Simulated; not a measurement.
# Bands, cutoff and cost in G0W0 for InGa5As5P (zincblende [001] superlattice)

Wanted: a G0W0 gap for InGa5As5P (zincblende [001] superlattice) that is converged in bands and cutoff, or an estimate of the limit.

Method: G0W0 on PBEsol, plane waves, PAW; PAW set soft_1.

### 1. The structure

The cell holds 12 atoms: 1 In, 1 P, 5 Ga and 5 As. Its edges and angles: a = 4.030 Å, b = 4.023 Å, c = 17.090 Å, α = 90.0°, β = 90.0°, γ = 90.0°. It derives from InP. Regions: InP, 2 atoms (1 In and 1 P); GaAs, 10 atoms (5 Ga and 5 As). The structure's axis is c.

The structure was relaxed with PBEsol. The runs that relaxed it are not among those shown.

### 2. 292 empty bands, screening to 60 eV

Now the one-shot GW correction: screening in the RPA, then the self-energy of the levels asked for. This step takes PAW set soft_1 files.

Input file input.yaml:

```yaml
crystal:
  lattice:
    - [4.0297510915, 0.0, 0.0]
    - [0.0, 4.0230831466, 0.0]
    - [0.0, 0.0, 17.0896678541]
  atoms:
    - { symbol: In, position: [0.0, 0.0, 0.051311497] }
    - { symbol: P, position: [0.5, 0.0, 0.1408201969] }
    - { symbol: Ga, position: [0.5, 0.5, 0.2165492488] }
    - { symbol: As, position: [0.0, 0.5, 0.2986497971] }
    - { symbol: Ga, position: [0.0, 0.0, 0.3808264573] }
    - { symbol: As, position: [0.5, 0.0, 0.4629574688] }
    - { symbol: Ga, position: [0.5, 0.5, 0.5452768029] }
    - { symbol: As, position: [0.0, 0.5, 0.6273725276] }
    - { symbol: Ga, position: [0.0, 0.0, 0.7097326253] }
    - { symbol: As, position: [0.5, 0.0, 0.7918639746] }
    - { symbol: Ga, position: [0.5, 0.5, 0.8743633287] }
    - { symbol: As, position: [0.0, 0.5, 0.9555952554] }
kpoints:
  mp_grid: { grid: [4, 4, 2] }
hamiltonian:
  xc: pbesol
  pseudopotentials: { kind: paw, paw: { folder: soft_1 }, xc_functional: pbe }
scf:
  occupations: { method: fixed }
gw:
  n_empty_bands: 292
  ecut_chi: 60
  qp_bands: [v4, c4]
  qp_kpoints: band_edges
  screening: { model: contour_deformation }
```

Started as:

```
$ dft run input.yaml --threads 3 --pin off --max-ram 92160MiB --backend cuda --events-out ev --progress --plain --runs-dir out --devices 1 --max-vram 13GiB
```

Numbers of over 12 decimals in the logs are rounded to 6 here.

Log:

```text
GPUs: using 1 of 1 available (devices: 1).
Engine: dft, x86_64-unknown-linux-gnu
Pseudopotentials: kind: paw
Pseudopotential: In, paw, valence charge 13, recommended cutoff 420 eV (normal), soft_1/In.paw
Pseudopotential: P, paw, valence charge 5, recommended cutoff 420 eV (normal), soft_1/P.paw
Pseudopotential: Ga, paw, valence charge 13, recommended cutoff 420 eV (normal), soft_1/Ga.paw
Pseudopotential: As, paw, valence charge 15, recommended cutoff 420 eV (normal), soft_1/As.paw
Functional definition: PBEsol
  exchange = pbesol_x
  correlation = pbesol_c
device memory: the entry about to start is reckoned to put 4.7 GiB on a device that reports 46.5 GiB free (of which the cap on the GPU budget leaves the run 13.0 GiB)
GPU FFT provider: cuFFT
GPU libraries: cuBLAS 13.8.2, cuFFT 12.4.0, cuSOLVER 12.3.4
Crystal: 12 atoms, lattice volume = 277.058 Å³
Basis set: ecut = 420 eV, 5449 PW (Γ)
Bands: 95, of which v1, the nominal top of the filled ones, is band 79 counted from 1 (78 counted from 0)
Symmetry: 4 space group operations
Space group: Pmm2 (ITA 25), of the structure as read, at distance tolerance 6.5e-5 Å
k-points: 18 of 32
Non-local potential: In, projectors of the file, l = 0: 2, l = 1: 2, l = 2: 2, l = 3: 1
Non-local potential: P, projectors of the file, l = 0: 2, l = 1: 2, l = 2: 1
Non-local potential: Ga, projectors of the file, l = 0: 2, l = 1: 2, l = 2: 3, l = 3: 1
Non-local potential: As, projectors of the file, l = 0: 2, l = 1: 2, l = 2: 3, l = 3: 1
PAW form: soft (Blöchl's): semilocal exchange-correlation on the pseudo side does not see the compensation charge
PAW frozen core: In, regenerated for the run's functional, and the local potential with it (the file was generated under x = pbe(κ = 0.804, μ = 0.219515), c = pbe(β = 0.066725))
PAW frozen core: P, regenerated for the run's functional, and the local potential with it (the file was generated under x = pbe(κ = 0.804, μ = 0.219515), c = pbe(β = 0.066725))
PAW frozen core: Ga, regenerated for the run's functional, and the local potential with it (the file was generated under x = pbe(κ = 0.804, μ = 0.219515), c = pbe(β = 0.066725))
PAW frozen core: As, regenerated for the run's functional, and the local potential with it (the file was generated under x = pbe(κ = 0.804, μ = 0.219515), c = pbe(β = 0.066725))
PAW one-centre angular grid: In, 590 points (default); XC on 64 Gauss nodes
PAW one-centre angular grid: P, 110 points (default); XC on 64 Gauss nodes
PAW one-centre angular grid: Ga, 590 points (default); XC on 64 Gauss nodes
PAW one-centre angular grid: As, 590 points (default); XC on 64 Gauss nodes
Initial density: superposition of atomic densities (chi_scale 0.1, normalization cell, long waves kept (reshape's long-wave potential 0.53 eV rms))
Initial wavefunctions: pseudopotential atomic-orbital guess
GPU buffer pool allocated for 87480 grid points (all kernels)
GPU transforms: local potential and band sums: pruned to the plane-wave sphere, on 27×27×120
Functional: x = pbesol(κ = 0.804, μ = 0.123457), c = pbesol(β = 0.046)
SCF iter   1: F=—  HF=-49050.951426 eV  |F-HF|=—  |Δ(HF+E_count)|=         —  Δρ=4.15e-2  dr2=5.53e0  ethr=3.10e-3  ⟨swp⟩=5.0  Hψ=5672  notcnv=0  defer=226
preconditioner: auto → Resta (q_TF=auto, 2.485 Å⁻¹)  ε∞=3.6  [insulator: Δε(μ)=0.133 eV  Ē_g=14.331 eV  n_scr=84 (ndim 8)  ℏωp=23.2 eV  f_vac=0.001  ε∞_Penn≈3.6]
SCF iter   2: F=—  HF=-49050.176005 eV  |F-HF|=—  |Δ(HF+E_count)|=   7.75e-1  Δρ=2.32e-2  dr2=1.27e0  ethr=3.10e-3  ⟨swp⟩=2.2  Hψ=2069  notcnv=0  defer=220
SCF iter   3: F=—  HF=-49049.968365 eV  |F-HF|=—  |Δ(HF+E_count)|=   2.08e-1  Δρ=1.06e-2  dr2=3.64e-1  ethr=8.05e-4  ⟨swp⟩=2.2  Hψ=1938  notcnv=0  defer=245
SCF iter   4: F=—  HF=-49049.908160 eV  |F-HF|=—  |Δ(HF+E_count)|=   6.02e-2  Δρ=1.82e-3  dr2=1.88e-2  ethr=2.30e-4  ⟨swp⟩=3.1  Hψ=2649  notcnv=0  defer=247
SCF iter   5: F=—  HF=-49049.908702 eV  |F-HF|=—  |Δ(HF+E_count)|=   5.42e-4  Δρ=1.03e-3  dr2=3.90e-3  ethr=1.19e-5  ⟨swp⟩=2.9  Hψ=3253  notcnv=0  defer=252
SCF iter   6: F=—  HF=-49049.909339 eV  |F-HF|=—  |Δ(HF+E_count)|=   6.37e-4  Δρ=4.55e-4  dr2=1.08e-3  ethr=2.47e-6  ⟨swp⟩=2.0  Hψ=2980  notcnv=0  defer=252
SCF iter   7: F=—  HF=-49049.909388 eV  |F-HF|=—  |Δ(HF+E_count)|=   4.96e-5  Δρ=1.07e-4  dr2=6.47e-5  ethr=6.80e-7  ⟨swp⟩=2.0  Hψ=2544  notcnv=0  defer=252
SCF iter   8: F=—  HF=-49049.909436 eV  |F-HF|=—  |Δ(HF+E_count)|=   4.76e-5  Δρ=4.86e-5  dr2=1.25e-5  ethr=4.10e-8  ⟨swp⟩=2.0  Hψ=3010  notcnv=0  defer=222
SCF iter   9: F=—  HF=-49049.909446 eV  |F-HF|=—  |Δ(HF+E_count)|=   1.02e-5  Δρ=2.08e-5  dr2=2.13e-6  ethr=7.89e-9  ⟨swp⟩=2.0  Hψ=2509  notcnv=0  defer=223
SCF iter  10: F=—  HF=-49049.909447 eV  |F-HF|=—  |Δ(HF+E_count)|=   1.01e-6  Δρ=8.84e-6  dr2=3.43e-7  ethr=1.35e-9  ⟨swp⟩=2.1  Hψ=2928  notcnv=0  defer=223
SCF iter  11: F=-49049.909447 eV  HF=-49049.909447 eV  |F-HF|=2.13e-8  |Δ(HF+E_count)|=   1.13e-7  Δρ=2.31e-6  dr2=1.91e-8  ethr=6.33e-11  ⟨swp⟩=11.4  Hψ=8445  notcnv=0
SCF 1 converged in 11 iterations: F = -49049.909447 eV  dr2 = 1.91e-8
  greatest PAW one-centre occupation: 0.999 electrons in one spin orbital (limit 2), on the As atom at site 5 (counted from 0), in its partial waves of l = 2
device memory: the entry about to start is reckoned to put 5.7 GiB (of the 5.9 GiB reckoned in all, the device holds 0.2 GiB already) on a device that reports 45.5 GiB free (of which the cap on the GPU budget leaves the run 12.8 GiB)
NSCF: frozen V_eff on 18 k-points
the band table was solved once the SCF had ended and its energy, with any forces and stress, was formed, with the checks that follow a solve (6199 applications of the Hamiltonian). They found nothing against the state; the energy, forces and stress were not computed again (output.eigenvalues in the input reference)
device memory: the entry about to start is reckoned to put 6.5 GiB on a device that reports 45.7 GiB free (of which the cap on the GPU budget leaves the run 13.0 GiB)
NSCF: frozen V_eff on 18 k-points
G₀W₀ screening: q 1/18
[... further progress lines ...]
SCF converged after 11 iterations
Free energy (F): -49049.909447 eV
Harris-Foulkes:  -49049.909447 eV  (|F-HF|=2.13e-8)
Internal energy: -49049.909447 eV  (E = F + TS)
E sigma→0 (E₀):  -49049.909447 eV
Fermi energy:    7.690282 eV
--- Per-component energies (eV) ---
  E_band       = -1679.453115
  E_kinetic    = 1337.499902
  E_local      = -21450.867992  (includes V_loc(G=0)·N_el)
  E_nonlocal   = -2058.726536
  E_hartree    = 12090.822976
  E_xc         = -877.774598
  E_vxc        = -799.569125  (∫ρ·V_xc dr)
  E_paw        = -24298.912831  (= ΣΔE_a)
  E_vpaw       = -2889.429570  (= ΣTr[D̂ρ^β])
  E_aug_tail   = -0.000883  (compensation charges beyond the density's cutoff)
  E_ewald      = -13801.378533
  E_core_change = 9.429046  (= ΣΔE_core)
  E_smearing   = -0.000000  (= −TS)
  E_closure    = -0.000000  (closes the sum)
  Σ components = -49049.909447   (vs F -49049.909447, Δ=0.00e0)
--- Band table (eV; the first three rows and the last of 18) ---
  k-point 0: bands = [... 75 lower, 6.8436, 7.5693, 7.6152, 7.6903, 8.0185, 8.9314, 9.0851, 9.1887, ... 12 higher]
  k-point 1: bands = [... 75 lower, 7.2231, 7.2419, 7.3459, 7.4904, 8.8591, 8.9480, 9.1579, 9.2519, ... 12 higher]
  k-point 2: bands = [... 75 lower, 6.7658, 6.7712, 6.8758, 7.3369, 9.0193, 9.1975, 9.4994, 9.7457, ... 12 higher]
  k-point 17: bands = [... 75 lower, 4.8072, 4.8121, 4.8331, 4.8543, 9.3438, 9.5341, 9.5658, 9.6477, ... 12 higher]
--- G₀W₀: contour deformation, 8 samples at zero and on the imaginary axis and 1 off it, 32 q-points, 292 empty bands' worth ---
  eigenvalues of the whole cell's RPA ε∞ on this k-mesh (on a slab, of 1 + 4πα/V) = 63.0262, 88.0921, 136.5254; static W/v taken at q = 0 is 0.006721
  gw.qp_kpoints: band_edges: 11 of 18 stored k-points solved, in 1 pass; an edge of the gap read off the rows below is read off those points alone
    valence top: of the k-points left out ik 3 came nearest to being solved in a further pass, in band 79 (counted from 1, as in the quasiparticle table): it holds the edge there only if its correction is more favourable than any solved in that band by at least 0.504 eV; those differ by 0.136 eV
    conduction bottom: of the k-points left out ik 3 came nearest to being solved in a further pass, in band 80 (counted from 1, as in the quasiparticle table): it holds the edge there only if its correction is more favourable than any solved in that band by at least 0.660 eV; those differ by 0.497 eV
  `?` marks the rows in doubt; gw_qp.tsv's column doubts and the gw_qp event give each row's grounds
    ik  band        ε_KS         Σx   Σc(E_QP)       V_xc       Z   E_QP_lin       E_QP  E_QP is
     0    76      6.8436   -16.0798     1.6968   -14.2586  0.7416     6.7185     6.7192  root
     0    77      7.5693   -16.1857     0.9536   -15.2019  0.7533     7.5390     7.5390  root
     0    78      7.6152   -16.8708     1.4604   -15.3382  0.7496     7.5428     7.5430  root
     0    79      7.6903   -16.7960     1.4441   -15.2842  0.7502     7.6224     7.6226  root
     0    80      8.0185   -11.8733    -3.1519   -15.7130  0.7635     8.7802     8.7063  root ?
     0    81      8.9314    -7.0372    -3.6668   -10.9293  0.7638     9.1597     9.1567  root
     0    82      9.0851    -7.5033    -3.6636   -11.4435  0.7619     9.3669     9.3618  root
     0    83      9.1887    -7.4522    -3.6727   -11.4051  0.7621     9.4743     9.4689  root
     1    76      7.2231   -16.5043     1.5569   -14.8471  0.7461     7.1223     7.1228  root
     1    77      7.2419   -16.5139     1.5528   -14.8678  0.7452     7.1483     7.1486  root
     1    78      7.3459   -16.5421     1.5145   -14.9369  0.7475     7.2548     7.2552  root
     1    79      7.4904   -16.4425     1.4813   -14.8828  0.7483     7.4118     7.4120  root
     1    80      8.8591    -7.8893    -3.5565   -11.7421  0.7606     9.1617     9.1555  root
     1    81      8.9480    -7.7670    -3.5640   -11.6129  0.7634     9.2353     9.2300  root
     1    82      9.1579   -10.3626    -3.3106   -14.1500  0.7546     9.6543     9.6345  root
     1    83      9.2519   -10.6287    -3.1983   -14.2807  0.7540     9.7227     9.7056  root
     2    76      6.7658   -15.9551     1.3706   -14.5070  0.7466     6.6881     6.6883  root
     2    77      6.7712   -16.3225     1.7626   -14.4356  0.7404     6.6462     6.6470  root
     2    78      6.8758   -15.8523     1.3268   -14.4504  0.7478     6.8005     6.8008  root
     2    79      7.3369   -16.7446     1.5805   -15.0775  0.7467     7.2500     7.2503  root
     2    80      9.0193    -9.8875    -3.4048   -13.8152  0.7594     9.5682     9.5422  root
     2    81      9.1975    -9.8013    -3.4759   -13.7869  0.7598     9.7312     9.7071  root
     2    82      9.4994    -7.6924    -3.7756   -11.7808  0.7594     9.8200     9.8122  root
     2    83      9.7457    -9.4276    -3.7607   -13.6898  0.7510    10.2712    10.2473  root
     4    76      6.4237   -16.2880     1.8834   -14.2605  0.7394     6.2785     6.2797  root
[...]
17    76      4.8072   -15.4292     2.2908   -12.9248  0.7179     4.5906     4.5936  root
    17    77      4.8121   -15.2202     2.2651   -12.7531  0.7168     4.6075     4.6102  root
    17    78      4.8331   -15.3935     2.3411   -12.8433  0.7147     4.6214     4.6240  root
    17    79      4.8543   -15.1625     2.1902   -12.7685  0.7201     4.6479     4.6506  root
    17    80      9.3438    -7.1983    -3.6010   -11.0302  0.7645     9.5779     9.5746  root
    17    81      9.5341    -7.0679    -3.6526   -10.9201  0.7645     9.7360     9.7337  root
    17    82      9.5658    -7.1247    -3.6588   -10.9862  0.7646     9.7709     9.7685  root
    17    83      9.6477    -6.9729    -3.6813   -10.8449  0.7639     9.8406     9.8385  root
```

It took 62 s on 1 × NVIDIA H100 80GB HBM3 (shared by 6 runs) with 3 threads of AMD EPYC 7R13 (Zen 3), shared host; peak memory 2.1 GiB.

In the SCF lines HF is the Harris–Foulkes energy and dr2 the Hartree energy of the density residual, in eV; the loop may stop once dr2 is under the threshold and the program's other checks hold. Hψ counts applications of the Hamiltonian.

Numbers from this step:

- bands summed: 371
- RPA ε∞ on this mesh (eigenvalues): 63.03, 88.09, 136.5
- plane waves in the screening matrix: 305
- q-points in the mesh: 32
- G0W0 gap on the mesh: 1.084 eV
- k of the valence top: 0, 0, 0
- k of the conduction bottom: 0, 0, 0
- starting gap on the mesh: 0.3282 eV
- Z at the valence top: 0.7502
- Z at the conduction bottom: 0.7635
- least direct G0W0 gap on the computed points: 1.084 eV

The gap on the mesh goes from 0.33 eV to 1.08 eV, a correction of +0.76 eV. The program marks an edge row as in doubt. Between the two edge states, bare exchange in place of the xc potential would open the gap by 5.35 eV, and correlation takes back 4.60 eV.

### 3. 1155 empty bands, screening to 150 eV

Bands and screening cutoff are moved together, since each hides the error of the other.

Changes to input.yaml since step 2:

```diff
@@ -26,4 +26,4 @@
 gw:
-  n_empty_bands: 292
-  ecut_chi: 60
+  n_empty_bands: 1155
+  ecut_chi: 150.0
   qp_bands: [v4, c4]
```

Log:

```text
GPUs: using 1 of 1 available (devices: 1).
[...]
GPU FFT provider: cuFFT
GPU libraries: cuBLAS 13.8.2, cuFFT 12.4.0, cuSOLVER 12.3.4
Crystal: 12 atoms, lattice volume = 277.058 Å³
Basis set: ecut = 420 eV, 5449 PW (Γ)
Bands: 95, of which v1, the nominal top of the filled ones, is band 79 counted from 1 (78 counted from 0)
[... 1 set-up line as in the run before ...]
[...]
k-points: 18 of 32
[...]
GPU buffer pool allocated for 87480 grid points (all kernels)
[...]
SCF iter   1: F=—  HF=-49050.951426 eV  |F-HF|=—  |Δ(HF+E_count)|=         —  Δρ=4.15e-2  dr2=5.53e0  ethr=3.10e-3  ⟨swp⟩=5.0  Hψ=5672  notcnv=0  defer=226
[...]
SCF iter  11: F=-49049.909447 eV  HF=-49049.909447 eV  |F-HF|=2.13e-8  |Δ(HF+E_count)|=   1.13e-7  Δρ=2.31e-6  dr2=1.91e-8  ethr=6.33e-11  ⟨swp⟩=11.4  Hψ=8445  notcnv=0
SCF 1 converged in 11 iterations: F = -49049.909447 eV  dr2 = 1.91e-8
[...]
NSCF: frozen V_eff on 18 k-points
[...]
G₀W₀ screening: q 1/18
[... further progress lines ...]
SCF converged after 11 iterations
Free energy (F): -49049.909447 eV
[...]
Internal energy: -49049.909447 eV  (E = F + TS)
E sigma→0 (E₀):  -49049.909447 eV
Fermi energy:    7.690282 eV
[...]
--- Band table (eV; the first three rows and the last of 18) ---
  k-point 0: bands = [... 75 lower, 6.8436, 7.5693, 7.6152, 7.6903, 8.0185, 8.9314, 9.0851, 9.1887, ... 12 higher]
  k-point 1: bands = [... 75 lower, 7.2231, 7.2419, 7.3459, 7.4904, 8.8591, 8.9480, 9.1579, 9.2519, ... 12 higher]
  k-point 2: bands = [... 75 lower, 6.7658, 6.7712, 6.8758, 7.3369, 9.0193, 9.1975, 9.4994, 9.7457, ... 12 higher]
  k-point 17: bands = [... 75 lower, 4.8072, 4.8121, 4.8331, 4.8543, 9.3438, 9.5341, 9.5658, 9.6477, ... 12 higher]
[...]
0    76      6.8436   -16.0798     1.3472   -14.2586  0.7397     6.3505     6.3697  root
     0    77      7.5693   -16.1857     0.5665   -15.2019  0.7506     7.1398     7.1519  root
     0    78      7.6152   -16.8708     1.0702   -15.3382  0.7469     7.1358     7.1528  root
     0    79      7.6903   -16.7960     1.0522   -15.2842  0.7477     7.2140     7.2307  root
     0    80      8.0185   -11.8733    -3.5811   -15.7130  0.7622     8.2810     8.2772  root
     0    81      8.9314    -7.0372    -3.8724   -10.9293  0.7637     8.9511     8.9511  root
     0    82      9.0851    -7.5033    -3.8916   -11.4435  0.7618     9.1338     9.1337  root
     0    83      9.1887    -7.4522    -3.9074   -11.4051  0.7617     9.2343     9.2342  root
[...]
17    80      9.3438    -7.1983    -3.8239   -11.0302  0.7640     9.3518     9.3518  root
    17    81      9.5341    -7.0679    -3.8557   -10.9201  0.7644     9.5307     9.5307  root
    17    82      9.5658    -7.1247    -3.8625   -10.9862  0.7645     9.5648     9.5648  root
    17    83      9.6477    -6.9729    -3.8846   -10.8449  0.7634     9.6352     9.6352  root
```

The job ended after 3.6 min (1 × NVIDIA H100 80GB HBM3 (shared by 6 runs) with 3 threads; peak memory 7.2 GiB; 6.7 min of CPU time).

This step gave:

* bands summed: 1234
* RPA ε∞ on this mesh (eigenvalues): 63.09, 88.23, 136.8
* plane waves in the screening matrix: 1131
* q-points in the mesh: 32
* G0W0 gap on the mesh: 1.046 eV
* k of the valence top: 0, 0, 0
* k of the conduction bottom: 0, 0, 0
* starting gap on the mesh: 0.3282 eV
* Z at the valence top: 0.7477
* Z at the conduction bottom: 0.7622
* least direct G0W0 gap on the computed points: 1.046 eV

Against the run with 4×4×2 mesh, 292 empty bands, screening to 60 eV, PAW set soft_1 files, the gap moves by −0.04 eV.

### 4. The runs together

Times are wall times on 1 × NVIDIA H100 80GB HBM3 (shared by 6 runs) with 3 threads of AMD EPYC 7R13 (Zen 3), shared host, good to a factor of about two.

| mesh | files | frequency | bands summed | cutoff (eV) | start (eV) | G0W0 (eV) | time | host memory (GiB) |
| --- | --- | --- | --- | --- | --- | --- | --- | --- |
| 4×4×2 | PAW set soft_1 | contour deformation | 371 | 60 | 0.328 | 1.084 | 62 s | 2.1 |
| 4×4×2 | PAW set soft_1 | contour deformation | 1234 | 150 | 0.328 | 1.046 | 3.6 min | 7.2 |

How the two edges are built up, in eV (the quasiparticle level is the starting level plus Σx plus Σc less Vxc):

| run | edge | start | Σx | Σc | Vxc | Z | QP |
| --- | --- | --- | --- | --- | --- | --- | --- |
| 371 bands | valence top | 7.69 | -16.80 | 1.44 | -15.28 | 0.75 | 7.62 |
| 371 bands | conduction bottom | 8.02 | -11.87 | -3.15 | -15.71 | 0.76 | 8.71 |
| 1234 bands | valence top | 7.69 | -16.80 | 1.05 | -15.28 | 0.75 | 7.23 |
| 1234 bands | conduction bottom | 8.02 | -11.87 | -3.58 | -15.71 | 0.76 | 8.28 |

### 5. Summary of results

| Property | Result |
| --- | --- |
| 371 bands, 60 eV | 1.084 eV |
| 1234 bands, 150 eV | 1.046 eV |
| mesh and start | 4×4×2, PBEsol |

From 371 to 1234 bands the gap moves by −0.04 eV while the time grows 3.5-fold. Σc changes by −0.39 eV at the valence top and −0.43 eV at the conduction bottom, so the levels themselves move more than the gap between them. The 4×4×2 mesh is coarse for this cell (its supercell is 16 Å along the shortest edge). The RPA ε∞ on it, from the PBEsol start, is 63.09, 88.23 and 136.75; such meshes misread the long-range screening, most where the gap is narrow. On this mesh the RPA ε∞ passes 90, more than nearly any semiconductor shows; a coarse mesh does this where one point with a narrow direct gap carries much weight. The screening is then too strong, and the G0W0 gap should not be taken as the material's. The many-body steps are scalar-relativistic: spin-orbit coupling is not in them.

[Paths, hosts, dates, memory and timing lines, banners, echoed tables and standing remarks are left out of the program output.]

[Logs are printed without paths, hosts, clocks, repeated set-up lines and the standing remarks that a program may print on its own settings, such as how far it seeks lower states.]

[Runs of the session that timed out or met a known fault of the program may be left out.]

[Cells called generated may have been cut or substituted from an entry of the Crystallography Open Database or the Materials Project.]

[Hosts, paths, dates, database ids (printed as entryN), source tags and the programs' standing remarks are cut or masked in the printed files.]
